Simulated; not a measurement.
## Simulated STM of Mo2NOS MXene, 2 layers, AA

Aim: Tersoff-Hamann images and vacuum spectra of Mo2NOS MXene, 2 layers, AA.

Main program and level: unnamed code; plane-wave DFT, LDA, built-in PAW, in the first sound run; inputs show where later runs differ.

### 1. The starting structure

The cell holds 10 atoms: 2 S, 4 Mo, 2 N and 2 O. Cell: a = 2.953 Å, b = 2.953 Å, c = 57.752 Å, α = 90.0°, β = 90.0°, γ = 120.0°. Vacuum lies along c.

### 2. Relaxing the slab

The starting cell is a guess, so the in-plane lattice and the atoms are relaxed first, with the slab cut off from its images along the normal.

Contents of input.yaml:

```yaml
crystal:
  lattice:
    - [2.953236, 0.0, 0.0]
    - [-1.476618, 2.5575773994, 0.0]
    - [0.0, 0.0, 57.7524503272]
  atoms:
    - { symbol: S, position: [0.3333333333, 0.6666666667, 0.3843992744] }
    - { symbol: Mo, position: [0.6666666667, 0.3333333333, 0.4145243583], spin: 1.0 }
    - { symbol: "N", position: [0.0, 0.0, 0.4347013073] }
    - { symbol: Mo, position: [0.3333333333, 0.6666666667, 0.4548782563], spin: 1.0 }
    - { symbol: O, position: [0.6666666667, 0.3333333333, 0.4744599581] }
    - { symbol: S, position: [0.3333333333, 0.6666666667, 0.5255400419] }
    - { symbol: Mo, position: [0.6666666667, 0.3333333333, 0.5556651258], spin: -1.0 }
    - { symbol: "N", position: [0.0, 0.0, 0.5758420748] }
    - { symbol: Mo, position: [0.3333333333, 0.6666666667, 0.5960190238], spin: -1.0 }
    - { symbol: O, position: [0.6666666667, 0.3333333333, 0.6156007256] }
  periodic: [true, true, false]
magnetization:
  spin_polarized: true
kpoints:
  mp_grid: { grid: [11, 11, 1] }
hamiltonian:
  xc: lda
scf:
  occupations: { method: fermi_dirac, width: 0.05 }
  convergence: { dr2_threshold: 1.0e-09 }
relax:
  f_tol: 0.015
  max_steps: 90
  cell: {}
output:
  write_potential: true
  write_density: true
  volumetric_format: npy
```

Started as:

```
$ dft run input.yaml --threads 4 --pin off --max-ram 6144MiB --backend cpu --events-out ev --progress --plain --runs-dir out
```

Numbers of over 12 decimals in the logs are rounded to 6 here.

The log of the run:

```text
Warning: relax.cell: scf.convergence.dr2_threshold = 1e-9 eV is looser than the 1.83372871626e-10 eV advised for a relaxation that steers and ends on the stress (1e-10 eV for each atom of the cell: 10, times the square of relax.cell.stress_2d_tol = 0.05 N/m over 23.4 Å (the atoms' height at the walk's start and 5 Å past either face), 2.141e-2 GPa, over a crystal's default 0.05). What an SCF threshold leaves in a stress goes as its square root, and in the free energy as the threshold itself, and one threshold admits the most on a small cell: [figures from the program's tests cut] Set scf.convergence.dr2_threshold to 1.83372871626e-10 eV or tighter. [rest of the remark cut]
Engine: dft, aarch64-unknown-linux-gnu
Pseudopotentials: kind: paw
Pseudopotential: S, paw, valence charge 6, recommended cutoff 420 eV (normal), S.paw
Pseudopotential: Mo, paw, valence charge 14, recommended cutoff 420 eV (normal), Mo.paw
Pseudopotential: N, paw, valence charge 5, recommended cutoff 420 eV (normal), N.paw
Pseudopotential: O, paw, valence charge 6, recommended cutoff 420 eV (normal), O.paw
Functional definition: SPW92
  exchange = slater_x
  correlation = pw_c
Crystal: 10 atoms, lattice volume = 436.212 Å³
Basis set: ecut = 420 eV, 8353 PW (Γ)
Bands: 57, of which v1, the nominal top of the filled ones, is band 45 counted from 1 (44 counted from 0)
Symmetry: 6 space group operations
Space group: P3m1 (ITA 156), of the structure as read, at distance tolerance 7.6e-5 Å
Magnetic group: BNS 156.49 (UNI 1279), of the structure as read, at distance tolerance 7.6e-5 Å
k-points: 16 of 121 (time reversal used)
Non-local potential: S, projectors of the file, l = 0: 2, l = 1: 2, l = 2: 2
Non-local potential: Mo, projectors of the file, l = 0: 3, l = 1: 2, l = 2: 2, l = 3: 1
Non-local potential: N, projectors of the file, l = 0: 2, l = 1: 2, l = 2: 1
Non-local potential: O, projectors of the file, l = 0: 2, l = 1: 2, l = 2: 1
PAW form: soft (Blöchl's): semilocal exchange-correlation on the pseudo side does not see the compensation charge
PAW frozen core: S, regenerated for the run's functional, and the local potential with it (the file was generated under x = pbe(κ = 0.804, μ = 0.219515), c = pbe(β = 0.066725))
PAW frozen core: Mo, regenerated for the run's functional, and the local potential with it (the file was generated under x = pbe(κ = 0.804, μ = 0.219515), c = pbe(β = 0.066725))
PAW frozen core: N, regenerated for the run's functional, and the local potential with it (the file was generated under x = pbe(κ = 0.804, μ = 0.219515), c = pbe(β = 0.066725))
PAW frozen core: O, regenerated for the run's functional, and the local potential with it (the file was generated under x = pbe(κ = 0.804, μ = 0.219515), c = pbe(β = 0.066725))
PAW one-centre angular grid: S, 110 points (default); XC on 64 Gauss nodes
PAW one-centre angular grid: Mo, 590 points (default); XC on 64 Gauss nodes
PAW one-centre angular grid: N, 110 points (default); XC on 64 Gauss nodes
PAW one-centre angular grid: O, 110 points (default); XC on 64 Gauss nodes
Initial density: superposition of atomic densities (neutral atoms: chi_scale 0, normalization atom)
Starting moments: Σ|m| = 4 μB on 4 of 10 sites
Starting magnetic order: compensated ferrimagnet; no operation exchanges its spin sublattices
Initial wavefunctions: pseudopotential atomic-orbital guess
Functional: x = slater, c = lda
SCF iter   1: F=—  HF=-22982.493853 eV  |F-HF|=—  |Δ(HF+E_count)|=         —  Δρ=4.54e-2 (↑4.53e-2 ↓4.54e-2)  dr2=4.39e1  dr2_m=2.02e-1  M=0.002 μB ∫|m|=2.294 μB  β_m=0.30  ethr=3.10e-3  ⟨swp⟩=13.9  Hψ=13339  notcnv=0  defer=27
Mixer restart at iter 1: flushing history
preconditioner: auto → LDOS  [metal: Δε(μ)=0.043 eV  Ē_g=10.477 eV  σ=0.050 eV  W_gap=0.21  n_scr=38 (ndim 8)  ℏωp=13.5 eV  f_vac=0.711  D(μ)=6.21/eV (n_scr^D=28)]
spin=Collinear: LDOS preconditioning applied to the charge; magnetization (m = ρ↑ − ρ↓) channel mixes plain (no charge-response kernel on spin).
SCF iter   2: F=—  HF=-22975.521632 eV  |F-HF|=—  |Δ(HF+E_count)|=    6.97e0  Δρ=3.04e-2 (↑3.04e-2 ↓3.04e-2)  dr2=2.17e1  dr2_m=1.08e-1  M=0.001 μB ∫|m|=2.159 μB  β_m=0.57  ethr=3.10e-3  ⟨swp⟩=4.1  Hψ=5042  notcnv=0  defer=72
SCF iter   3: F=—  HF=-22970.880481 eV  |F-HF|=—  |Δ(HF+E_count)|=    4.64e0  Δρ=5.58e-3 (↑5.58e-3 ↓5.54e-3)  dr2=6.52e-1  dr2_m=2.20e-2  M=0.001 μB ∫|m|=1.558 μB  β_m=0.63  ethr=3.10e-3  ⟨swp⟩=4.5  Hψ=4879  notcnv=0  defer=72
SCF iter   4: F=—  HF=-22970.871683 eV  |F-HF|=—  |Δ(HF+E_count)|=   8.80e-3  Δρ=2.27e-3 (↑2.27e-3 ↓2.25e-3)  dr2=4.42e-2  dr2_m=1.33e-2  M=0.005 μB ∫|m|=1.245 μB  β_m=0.68  ethr=7.24e-4  ⟨swp⟩=3.9  Hψ=4140  notcnv=0  defer=64
SCF iter   5: F=—  HF=-22970.969770 eV  |F-HF|=—  |Δ(HF+E_count)|=         —  Δρ=4.25e-3 (↑4.18e-3 ↓4.25e-3)  dr2=8.00e-3  dr2_m=7.03e-2  M=0.001 μB ∫|m|=0.347 μB  β_m=0.68  ethr=4.91e-5  ⟨swp⟩=3.5  Hψ=4807  notcnv=0  defer=64
SCF iter   6: F=—  HF=-22970.954764 eV  |F-HF|=—  |Δ(HF+E_count)|=   1.50e-2  Δρ=1.97e-3 (↑1.93e-3 ↓1.97e-3)  dr2=2.99e-3  dr2_m=1.51e-2  M=0.001 μB ∫|m|=0.175 μB  β_m=0.84  ethr=8.89e-6  ⟨swp⟩=3.3  Hψ=4110  notcnv=0  defer=64
SCF iter   7: F=—  HF=-22970.951225 eV  |F-HF|=—  |Δ(HF+E_count)|=   3.54e-3  Δρ=1.70e-4 (↑1.70e-4 ↓1.39e-4)  dr2=1.32e-3  dr2_m=5.30e-5  M=0.000 μB ∫|m|=0.014 μB  β_m=0.78  ethr=3.32e-6  ⟨swp⟩=3.3  Hψ=4195  notcnv=0  defer=64
SCF iter   8: F=—  HF=-22970.951155 eV  |F-HF|=—  |Δ(HF+E_count)|=   6.91e-5  Δρ=7.06e-5 (↑7.06e-5 ↓5.55e-5)  dr2=2.07e-4  dr2_m=1.03e-5  M=0.000 μB ∫|m|=0.007 μB  β_m=0.85  ethr=1.46e-6  ⟨swp⟩=2.6  Hψ=3084  notcnv=0  defer=64
SCF iter   9: F=—  HF=-22970.951174 eV  |F-HF|=—  |Δ(HF+E_count)|=   1.87e-5  Δρ=2.11e-5 (↑1.86e-5 ↓2.11e-5)  dr2=2.07e-5  dr2_m=6.07e-7  M=-0.000 μB ∫|m|=0.002 μB  β_m=0.73  ethr=2.29e-7  ⟨swp⟩=3.2  Hψ=3754  notcnv=0  defer=64
SCF iter  10: F=—  HF=-22970.951175 eV  |F-HF|=—  |Δ(HF+E_count)|=   8.28e-7  Δρ=5.86e-6 (↑5.86e-6 ↓5.09e-6)  dr2=7.21e-7  dr2_m=3.00e-8  M=-0.000 μB ∫|m|=0.000 μB  β_m=0.79  ethr=2.30e-8  ⟨swp⟩=3.4  Hψ=3813  notcnv=0  defer=64
SCF iter  11: F=—  HF=-22970.951176 eV  |F-HF|=—  |Δ(HF+E_count)|=   1.45e-6  Δρ=2.21e-6 (↑2.21e-6 ↓2.15e-6)  dr2=6.97e-8  dr2_m=5.05e-9  M=-0.000 μB ∫|m|=0.000 μB  β_m=0.74  ethr=8.01e-10  ⟨swp⟩=3.7  Hψ=4635  notcnv=0  defer=64
SCF iter  12: F=—  HF=-22970.951177 eV  |F-HF|=—  |Δ(HF+E_count)|=   2.14e-7  Δρ=7.02e-7 (↑6.72e-7 ↓7.02e-7)  dr2=4.17e-9  dr2_m=1.03e-9  M=-0.000 μB ∫|m|=0.000 μB  β_m=0.81  ethr=7.74e-11  ⟨swp⟩=3.4  Hψ=4229  notcnv=0  defer=64
[...]
relax step  13: F+E_penalty+E_count = -22971.87751496 eV  Δ(F+E_penalty+E_count) = -9.616e-5 eV  max|allowed force component| = 5.822e-4 eV/Å  Δτ_max = 0.0024 Å  P = +0.003 N/m  Ω = 426.364 Å³  energy of the carried Pulay correction = +9.041e-5 eV  fix = [c, alpha, beta]  reactions: c +0.000 N/m  (8 SCF iters, accepted)
iter 1 solved again at ethr=2.06e-7 eV; its pass at ethr=3.10e-3 eV (dr2=1.86e-4 eV) is discarded
SCF iter   1: F=—  HF=-22971.877553 eV  |F-HF|=—  |Δ(HF+E_count)|=         —  Δρ=6.21e-7 (↑6.21e-7 ↓6.21e-7)  dr2=6.49e-9  dr2_m=9.78e-13  M=0.000 μB ∫|m|=0.000 μB  β_m=0.65  ethr=2.06e-7  ⟨swp⟩=7.6  Hψ=23816  notcnv=0
eigensolver tolerance schedule: the retry pair's looser diagonalisation over-reported the residual by 28603.08 of it (diagonalisation noise at an unbounded share of the residual, at the tolerance the schedule requests for it); recorded, not acted on — ethr = c·dr2/N_el stays at c = 1.0e-1
spin=Collinear: LDOS preconditioning applied to the charge; magnetization (m = ρ↑ − ρ↓) channel mixes plain (no charge-response kernel on spin).
SCF iter   2: F=—  HF=-22971.877435 eV  |F-HF|=—  |Δ(HF+E_count)|=   1.18e-4  Δρ=4.24e-7 (↑4.24e-7 ↓4.23e-7)  dr2=7.33e-9  dr2_m=2.75e-13  M=0.000 μB ∫|m|=0.000 μB  β_m=0.30  ethr=7.21e-12  ⟨swp⟩=7.7  Hψ=9627  notcnv=0
SCF iter   3: F=—  HF=-22971.877435 eV  |F-HF|=—  |Δ(HF+E_count)|=  7.06e-10  Δρ=3.07e-7 (↑3.07e-7 ↓3.06e-7)  dr2=2.04e-9  dr2_m=3.78e-13  M=0.000 μB ∫|m|=0.000 μB  β_m=0.65  ethr=7.21e-12  ⟨swp⟩=1.2  Hψ=1894  notcnv=0
SCF iter   4: F=—  HF=-22971.877435 eV  |F-HF|=—  |Δ(HF+E_count)|=  8.22e-10  Δρ=3.19e-7 (↑3.15e-7 ↓3.19e-7)  dr2=3.00e-9  dr2_m=7.43e-14  M=0.000 μB ∫|m|=0.000 μB  β_m=0.59  ethr=2.26e-12  ⟨swp⟩=4.3  Hψ=5187  notcnv=0
SCF iter   5: F=-22971.877435 eV  HF=-22971.877435 eV  |F-HF|=6.98e-10  |Δ(HF+E_count)|=   2.04e-9  Δρ=1.44e-7 (↑1.42e-7 ↓1.44e-7)  dr2=5.15e-10  dr2_m=1.71e-14  M=0.000 μB ∫|m|=0.000 μB  ethr=1.11e-12  ⟨swp⟩=16.0  Hψ=16942  notcnv=0
the starting moments were not kept: the SCF closed with an absolute magnetisation of 2.4e-7 μB, where they sum to 4 μB in size (4 sites). That is at most 0.1 of that sum. Measured as dr2_m measures the in/out step, that magnetisation stands 3.7e-15 eV from none, at or under the dr2_threshold of 1.0e-9 eV: it is no larger than a step whose dr2_m would equal this threshold.
SCF 14 converged in 5 iterations: F = -22971.877435 eV  dr2 = 5.15e-10
relax step  14: F+E_penalty+E_count = -22971.87743475 eV  Δ(F+E_penalty+E_count) = +8.021e-5 eV  max|allowed force component| = 5.918e-4 eV/Å  Δτ_max = 0.0000 Å  P = +0.003 N/m  Ω = 426.364 Å³  fix = [c, alpha, beta]  reactions: c +0.000 N/m  stress off target by 2.82e-3 N/m on what of the cell is left free  SCF on the basis re-selected at this cell (its energy is not comparable with the rows above)  (5 SCF iters)
basis re-selected at this cell: Δ(F+E_penalty+E_count) = +8.021e-5 eV, ΔP = -0.000 N/m vs the last step (what re-selecting the basis moved, of the pressure what is left beyond the Pulay correction that the steps carried, after the strain that the cell walked since its last selection, with what the two solves' SCF thresholds leave and, on support functions, any second-order correction that the steps lacked; it is no m [...]
WARN: The output density's exchange-correlation potential varies sharply where the density is thin. Do not read a vacuum level from v_tot or v_xc, or from such a field of the output density. On a cell that repeats whose density bears no net charge and no dipole along the vacuum's axis use v_es (v_loc + v_h of the components); under efield.dipole_correction with no amplitude use v_es + v_field, which holds any externa [...]
SCF converged after 5 iterations
Magnetization: 0.0000 μB (45.0000 up, 45.0000 down)
Absolute magnetization: 0.0000 μB (∫|ρ↑−ρ↓|, with the PAW one-centre terms)
Spin contamination: 0.0000 ħ² per cell (⟨S²⟩ above its minimum at these occupations)
Per-site moments (μB) at R_I (Å): [(-1.0728433414967975e-8, 0.970076), (2.9640193507793964e-8, 0.910196), (1.325470577526046e-8, 0.875352), (4.00246567967445e-8, 0.841846), (1.1478142325898554e-8, 0.841846), (5.128238830477467e-9, 0.970961), (-1.759683037682722e-8, 0.909826), (-5.1688081521765875e-9, 0.875862), (-1.1239481093237056e-8, 0.836588), (6.338265174475475e-9, 0.836588)]
Free energy (F): -22971.877435 eV
Harris-Foulkes:  -22971.877435 eV  (|F-HF|=6.98e-10)
Internal energy: -22971.823699 eV  (E = F + TS)
E sigma→0 (E₀):  -22971.850567 eV
Entropy (-TS):   -0.053736 eV (-5.374 meV/atom)
Fermi energy:    -5.894990 eV
--- Per-component energies (eV) ---
  E_band       = -2290.395587
  E_kinetic    = 2603.229366
  E_local      = -923146.084549  (includes V_loc(G=0)·N_el)
  E_nonlocal   = 843.130548
  E_hartree    = 459777.907243
  E_xc         = -1190.345153
  E_vxc        = -1434.080387  (∫ρ·V_xc dr)
  E_paw        = -14024.352818  (= ΣΔE_a)
  E_vpaw       = -712.416599  (= ΣTr[D̂ρ^β])
  E_aug_tail   = 0.005342  (compensation charges beyond the density's cutoff)
  E_ewald      = 452162.134731
  E_core_change = 2.551591  (= ΣΔE_core)
  E_smearing   = -0.053736  (= −TS)
  E_closure    = -0.000000  (closes the sum)
  Σ components = -22971.877435   (vs F -22971.877435, Δ=0.00e0)
--- Forces (eV/Å), atoms counted from 1 ---
  atom   1  S      0.00000000     0.00000000    -0.00068519
  atom   2  Mo    -0.00000000    -0.00000000     0.00027380
  atom   3  N      0.00000000     0.00000000    -0.00030596
  atom   4  Mo     0.00000000     0.00000000     0.00045986
  atom   5  O      0.00000000     0.00000000    -0.00013472
  atom   6  S     -0.00000000     0.00000000    -0.00060991
  atom   7  Mo    -0.00000000     0.00000000    -0.00023909
  atom   8  N      0.00000000     0.00000000     0.00042396
  atom   9  Mo     0.00000000     0.00000000    -0.00029643
  atom  10  O      0.00000000     0.00000000     0.00018026
  max |Σ_I F_I| component: 9.33e-4 eV/Å
--- 2D stress c σ (N/m, compression-positive) ---
        0.002822       0.000000       0.000000
        0.000000       0.002822       0.000000
        0.000000       0.000000       0.000000
  P = ½ c Tr σ = 0.0028 N/m
--- Band table (eV; the first three rows and the last of 32) ---
  k-point 0 ↑: bands = [... 41 lower, -7.4986, -6.8141, -6.8141, -6.8033, -6.8033, -6.0406, -6.0406, -6.0206, ... 8 higher]
  k-point 1 ↑: bands = [... 41 lower, -7.4538, -6.5725, -6.5255, -6.4070, -6.3788, -6.0935, -6.0781, -5.9467, ... 8 higher]
  k-point 2 ↑: bands = [... 41 lower, -7.7452, -6.6143, -6.4491, -6.2834, -6.2652, -6.0596, -5.9812, -5.2632, ... 8 higher]
  k-point 15 ↓: bands = [... 41 lower, -6.5614, -5.7778, -5.7393, -5.5172, -5.4913, -4.9368, -4.9134, -4.8754, ... 8 higher]
  the weakly bound empty levels are not read free of the cell's end (no_gap_told)
--- Relaxed structure (11 steps of the walk, 11 accepted, 3 SCFs on fresh bases) ---
  F+E_penalty+E_count = -22971.87743475 eV   max|allowed force component| = 5.918e-4 eV/Å   (the final SCF, on the basis selected at the relaxed cell)
  cell:  # Å, volume = 426.3642 Å³
    - [2.919711, 0, 0]
    - [-1.459855, 2.528544, 0]
    - [0, 0, 57.7524503272]
  atoms:
    - { symbol: S, position: [0.333333, 0.666667, 0.381319] }
    - { symbol: Mo, position: [0.666667, 0.333333, 0.409713] }
    - { symbol: N, position: [-7.272843933148632e-19, 0, 0.434366] }
    - { symbol: Mo, position: [0.333333, 0.666667, 0.456686] }
    - { symbol: O, position: [0.666667, 0.333333, 0.476606] }
    - { symbol: S, position: [0.333333, 0.666667, 0.524206] }
    - { symbol: Mo, position: [0.666667, 0.333333, 0.552652] }
    - { symbol: N, position: [3.126150927633544e-18, 0, 0.577282] }
    - { symbol: Mo, position: [0.333333, 0.666667, 0.599637] }
    - { symbol: O, position: [0.666667, 0.333333, 0.619163] }
```

Elapsed: 6.1 min, on 4 threads of Arm Neoverse V2, shared host; peak memory 1.2 GiB; 24 min of CPU time.

Step by step:

```
step  energy less that of the first step (eV)  largest force component (eV/Å)  volume (Å³)
   1                                   0.0000                          3.0491       436.21
   2                                  -0.5739                          1.1202       457.25
   3                                  -0.7147                          0.5213       451.60
   4                                  -0.7630                          1.2436       424.53
   5                                  -0.8999                          0.2913       434.27
   6                                  -0.9168                          0.4369       428.08
   7                                  -0.9310                          0.1826       426.69
   8                                  -0.9328                          0.0368       426.73
   9                                  -0.9329                          0.0028       426.71
 10*                                  -0.9262                          0.0027       426.71
  11                                  -0.9265                          0.0016       426.48
 12*                                  -0.9262                          0.0016       426.48
  13                                  -0.9263                          0.0006       426.36
 14*                                  -0.9263                          0.0006       426.36
```

Relaxation steps marked * repeat the geometry before them on a plane-wave basis chosen anew for their cell, so energy and pressure can jump there.

The run keeps the 6 symmetry operations that it works with, so distortions that break them were not tested.

```
cell as run  before  after  change
      a (Å)   2.953  2.920  -1.1 %
      b (Å)   2.953  2.920  -1.1 %
```

The atoms that moved most (Å, along periodic axes as changes of fractional coordinates times the final cell, across vacuum about the mean position):

```
atom     dx     dy      dz  length
 Mo2  0.000  0.000  -0.278   0.278
 Mo9  0.000  0.000   0.209   0.209
 O10  0.000  0.000   0.206   0.206
  S1  0.000  0.000  -0.178   0.178
 Mo7  0.000  0.000  -0.174   0.174
  O5  0.000  0.000   0.124   0.124
 Mo4  0.000  0.000   0.104   0.104
  N8  0.000  0.000   0.083   0.083
```

This step gave:

| Property | Result |
| --- | --- |
| energy at zero smearing | -22971.8506 eV |

The lattice constant a goes from 2.953 to 2.920 Å.

(Continued in part 2 of 3.)

[Logs are printed without paths, hosts, clocks, repeated set-up lines and the standing remarks that a program may print on its own settings, such as how far it seeks lower states.]

[Hosts, paths, dates, database ids (printed as entryN), source tags and the programs' standing remarks are cut or masked in the printed files.]
